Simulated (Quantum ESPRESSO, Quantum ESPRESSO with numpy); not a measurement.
# Calculated records

```cif
data_al3gan4
_symmetry_space_group_name_H-M 'P-43m'
_symmetry_Int_Tables_number 215
_cell_length_a 4.4085
_cell_length_b 4.4085
_cell_length_c 4.4085
_cell_angle_alpha 90.000
_cell_angle_beta 90.000
_cell_angle_gamma 90.000
_cell_volume 85.68
loop_
_atom_site_label
_atom_site_type_symbol
_atom_site_symmetry_multiplicity
_atom_site_Wyckoff_symbol
_atom_site_fract_x
_atom_site_fract_y
_atom_site_fract_z
_atom_site_occupancy
Ga1 Ga 1 a 0.00000 0.00000 0.00000 1
Al1 Al 3 c 0.00000 0.50000 0.50000 1
N1 N 4 e 0.25532 0.25532 0.25532 1
_calc_subject 'Band extrema and thermoelectric coefficients of Al3GaN4 (ordered alloy, x = 0.25, cubic ordering, run in its primitive cell, cell built by hand)'
_calc_method 'DFT PBEsol, scalar-relativistic, plane waves, GBRV ultrasoft pseudopotentials'
_calc_program 'Quantum ESPRESSO 7.5 and Quantum ESPRESSO with numpy post-processing'
_calc_settings_of_one_run 'cutoff 45 Ry, 4×4×4 k-mesh, fixed occupations, SCF threshold 1.00e-11 Ry'
_calc_cost '8 runs, 95 s in all on 8 MPI ranks of Arm Neoverse V2, shared host (the runs of this entry)'
_calc_notes 'The structure was built from a prototype and need not be the compound’s stable phase. Semilocal functionals usually give gaps that are too small, and light masses that are too light along with them. Spin–orbit coupling is left out, which can shift and split bands of the heavier elements.'
_calc_gap '3.304 eV, indirect'
_calc_valence_band_maximum 'k = (0, 0.1, 0.1)'
_calc_conduction_band_minimum 'Γ'
_calc_hole_masses_m '0.417, 1.4, 12.6'
_calc_hole_valleys '12'
_calc_seebeck_coefficient_at_300_k_n_type_1e19_cm_minus3_x_y_z '-293, -293, -293 µV/K'
_calc_seebeck_coefficient_at_300_k_p_type_1e19_cm_minus3_x_y_z '529, 529, 529 µV/K'
```

[Launcher and loader lines and one remark on files are left out of these logs.]

[Logs are printed without paths, hosts, clocks, repeated set-up lines and the standing remarks that a program may print on its own settings, such as how far it seeks lower states.]

[Hosts, paths, dates, database ids (printed as entryN), source tags and the programs' standing remarks are cut or masked in the printed files.]
